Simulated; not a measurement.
# SnSe2/SnSe2/SnSe2 (1T multilayer): the gap up the ladder of methods, part 2 of 2

Which level of theory is worth its cost for the gap of SnSe2/SnSe2/SnSe2 (1T multilayer)?

Density functionals, hybrids and G0W0, plane waves, PAW. Known limits of the many-body steps: not at the basis limit; coarse mesh for a sheet; no spin-orbit coupling.

So far. Step 3 (PBE+SOC on the 6×6×1 mesh): The gap stands −0.02 eV against PBE. Step 4 (HSE06 on the 6×6×1 mesh): The gap stands +0.63 eV against PBE.

In doubt: masses and optical values from hybrid runs of this build are listed as unsure (step 6), which bears on the screening that GW takes from such a start.

### 5. G0W0@PBE, 6×6×1 mesh, 908 empty bands, screening to 70 eV, PAW set soft_1 files

G0W0 replaces the xc potential by the self-energy, built once from these orbitals. Only a window of levels is corrected, while the sums run over the empty bands that the input names. This step takes PAW set soft_1 files.

This step: G0W0 on PBE, plane waves, PAW; PAW set soft_1.

input.yaml reads:

```yaml
crystal:
  lattice:
    - [3.839242857, 0.0, 0.0]
    - [-1.9196214285, 3.3248818455, 0.0]
    - [0.0, 0.0, 53.5]
  atoms:
    - { symbol: Sn, position: [0.0, 0.0, 0.3879636365] }
    - { symbol: Se, position: [0.3333333333, 0.6666666667, 0.4177533485] }
    - { symbol: Se, position: [0.6666666667, 0.3333333333, 0.3581780851] }
    - { symbol: Sn, position: [0.0, 0.0, 0.5] }
    - { symbol: Se, position: [0.3333333333, 0.6666666667, 0.5297559054] }
    - { symbol: Se, position: [0.6666666667, 0.3333333333, 0.4702440946] }
    - { symbol: Sn, position: [0.0, 0.0, 0.6120363635] }
    - { symbol: Se, position: [0.3333333333, 0.6666666667, 0.6418219149] }
    - { symbol: Se, position: [0.6666666667, 0.3333333333, 0.5822466515] }
  periodic: [true, true, false]
kpoints:
  mp_grid: { grid: [6, 6, 1] }
hamiltonian:
  xc: pbe
  pseudopotentials: { kind: paw, paw: { folder: soft_1 } }
scf:
  occupations: { method: fixed }
  convergence: { dr2_threshold: 1.0e-10 }
gw:
  n_empty_bands: 908
  ecut_chi: 70.0
  qp_bands: [v3, c3]
  qp_kpoints: band_edges
  screening: { model: contour_deformation }
```

The run is started by

```console
> dft run input.yaml --threads 3 --pin off --max-ram 92160MiB --backend cuda --events-out ev --progress --plain --runs-dir out --devices 1 --max-vram 13GiB
```

Numbers of over 12 decimals in the logs are rounded to 6 here.

The program printed:

```text
GPUs: using 1 of 1 available (devices: 1).
[...]
GPU FFT provider: cuFFT
GPU libraries: cuBLAS 13.8.2, cuFFT 12.4.0, cuSOLVER 12.3.4
Crystal: 9 atoms, lattice volume = 682.929 Å³
Basis set: ecut = 420 eV, 13307 PW (Γ)
Bands: 83, of which v1, the nominal top of the filled ones, is band 69 counted from 1 (68 counted from 0)
Symmetry: 12 space group operations
[...]
k-points: 7 of 36
[...]
1    68     -6.0069   -17.2616     1.7494   -15.2231  0.7191    -6.2992    -6.2960  root
[...]
6    69     -6.3428   -17.1605     1.8798   -14.9643  0.7085    -6.6644    -6.6593  root
     6    70     -4.7622   -10.7920    -2.8885   -13.9917  0.7401    -4.4484    -4.4511  root
     6    71     -4.2438   -11.1230    -3.1335   -14.6466  0.7241    -3.8476    -3.8538  root
     6    72     -3.7310   -11.6700    -3.4457   -15.5443  0.7074    -3.2926    -3.3024  root
[key lines of the parts left out:]
SCF converged after 13 iterations
Free energy (F): -50890.301561 eV
Fermi energy:    -5.927886 eV
```

Wall time 63 s (1 × NVIDIA H100 80GB HBM3 (shared by 6 runs) with 3 threads of AMD EPYC 7R13 (Zen 3), shared host); peak memory 3.9 GiB; 1.8 min of CPU time.

This step gave:

| Quantity | Value |
| --- | --- |
| bands summed | 977 |
| plane waves in the screening matrix | 955 |
| G0W0 gap on the mesh | 1.232 eV |
| k of the valence top | 0, 0.1667, 0 |
| k of the conduction bottom | 0, -0.5, 0 |
| starting gap on the mesh | 0.6848 eV |
| least direct G0W0 gap on the computed points | 1.502 eV |

The gap on the mesh goes from 0.68 eV to 1.23 eV, a correction of +0.55 eV. Between the two edge states, bare exchange in place of the xc potential would open the gap by 4.82 eV, and correlation takes back 4.28 eV. The start differs from the 0.64 eV found before because this mesh misses an edge.

### 6. G0W0@HSE06, 6×6×1 mesh, 422 empty bands, screening to 42 eV, PAW set soft_1 files

The same correction from a different start measures what one shot leaves open. Bands and cutoff are not those of the step before, so part of the change comes from them.

This step: G0W0 on HSE06, plane waves, PAW; PAW set soft_1.

Changes to input.yaml since step 5:

```diff
@@ -19,3 +19,3 @@
 hamiltonian:
-  xc: pbe
+  xc: hse06
   pseudopotentials: { kind: paw, paw: { folder: soft_1 } }
@@ -23,6 +23,5 @@
   occupations: { method: fixed }
-  convergence: { dr2_threshold: 1.0e-10 }
 gw:
-  n_empty_bands: 908
-  ecut_chi: 70.0
+  n_empty_bands: 422
+  ecut_chi: 42
   qp_bands: [v3, c3]
```

The program printed:

```text
GPUs: using 1 of 1 available (devices: 1).
[...]
GPU FFT provider: cuFFT
GPU libraries: cuBLAS 13.8.2, cuFFT 12.4.0, cuSOLVER 12.3.4
Crystal: 9 atoms, lattice volume = 682.929 Å³
Basis set: ecut = 420 eV, 13307 PW (Γ)
Bands: 83, of which v1, the nominal top of the filled ones, is band 69 counted from 1 (68 counted from 0)
Symmetry: 12 space group operations
[...]
k-points: 7 of 36
[...]
1    67     -6.5823   -17.4380     1.8117   -15.8680  0.7603    -6.3418    -6.3407  root
     1    68     -6.5644   -17.3262     1.8914   -15.7117  0.7646    -6.2890    -6.2876  root
[...]
6    69     -6.9297   -17.1943     1.9628   -15.4707  0.7575    -6.6916    -6.6904  root
     6    70     -4.6288   -10.4213    -2.6467   -13.6257  0.7835    -4.0661    -4.0712  root
     6    71     -4.0571   -10.7715    -2.8134   -14.2157  0.7724    -3.4171    -3.4262  root
     6    72     -3.4821   -11.3544    -3.0547   -15.0722  0.7608    -2.8043    -2.8190  root
[key lines of the parts left out:]
Free energy (F): -50911.637056 eV
Fermi energy:    -6.458565 eV
```

Run time: 11 min. Hardware: 1 × NVIDIA H100 80GB HBM3 (shared by 6 runs) with 3 threads; peak memory 4 GiB.

This step gave:

```
bands summed                                 : 491
plane waves in the screening matrix          : 393
G0W0 gap on the mesh                         : 1.590 eV
k of the valence top                         : 0, 0.1667, 0
k of the conduction bottom                   : 0, -0.5, 0
starting gap on the mesh                     : 1.297 eV
least direct G0W0 gap on the computed points : 1.887 eV
```

Against the run with 6×6×1 mesh, 908 empty bands, screening to 70 eV, PAW set soft_1 files on PBE, the gap moves by +0.36 eV, while the start moved by +0.61 eV.

### 7. Gap and cost by level

Times are wall times on 1 × NVIDIA H100 80GB HBM3 (shared by 6 runs) with 3 threads of AMD EPYC 7R13 (Zen 3), shared host, good to a factor of about two. G0W0 rows are gaps on the mesh, lowered by the amount that the mesh misses the start's edges, a rough step that assumes the same correction there, and left as they are where G0W0 moved an edge. Each GW time includes its own self-consistent start, and the row with a band path holds that path's cost.

```tsv
level	mesh	empty bands, cutoff	gap (eV)	least direct gap (eV)	time
PBE	6×6×1	-	0.64	0.93	10 s
PBE+SOC	6×6×1	-	0.63	0.94	22 s
HSE06	6×6×1	-	1.27	1.56	1.9 min
G0W0@PBE	6×6×1	908, 70 eV	1.19	-	63 s
G0W0@HSE06	6×6×1	422, 42 eV	1.57	-	11 min
```

### 8. Results

| Quantity | Value |
| --- | --- |
| PBE | 0.64 eV |
| PBE+SOC | 0.63 eV |
| HSE06 | 1.27 eV |
| G0W0@PBE | 1.19 eV (977 bands) |
| G0W0@HSE06 | 1.57 eV (491 bands) |
| how G0W0 is read | gap on the mesh, lowered by the amount that the mesh misses the start's edges, a rough step that assumes the same correction there |
| known limits | not at the basis limit; coarse mesh for a sheet; no spin-orbit coupling |

What this shows: The lowest rung within 0.25 eV of G0W0@PBE is HSE06 (1.27 eV), though that yardstick moves with the start of G0W0. Of the functionals, HSE06 lies nearest G0W0@PBE (+0.08 eV). The G0W0 values span 0.37 eV over their starting points, which themselves span 0.63 eV; the highest and lowest are at different counts of bands, so the spread is not like for like. Spin-orbit coupling changes the PBE gap by −0.02 eV; only rows marked SOC hold it. The G0W0 rows differ in bands and cutoff, so their differences hold a basis part of either sign. Bands and cutoff are finite, so the gap is not at the basis limit. The miss can reach some tenths of an eV and take either sign; the mesh is an error of its own. The mesh in the plane is coarse for a sheet; gap and any exciton binding can still move on denser ones.

[Paths, hosts, dates, memory and timing lines, banners, echoed tables and standing remarks are left out of the program output.]

[Logs are printed without paths, hosts, clocks, repeated set-up lines and the standing remarks that a program may print on its own settings, such as how far it seeks lower states.]

[Runs of the session that timed out or met a known fault of the program may be left out.]

[Cells called generated may have been cut or substituted from an entry of the Crystallography Open Database or the Materials Project.]

[Hosts, paths, dates, database ids (printed as entryN), source tags and the programs' standing remarks are cut or masked in the printed files.]
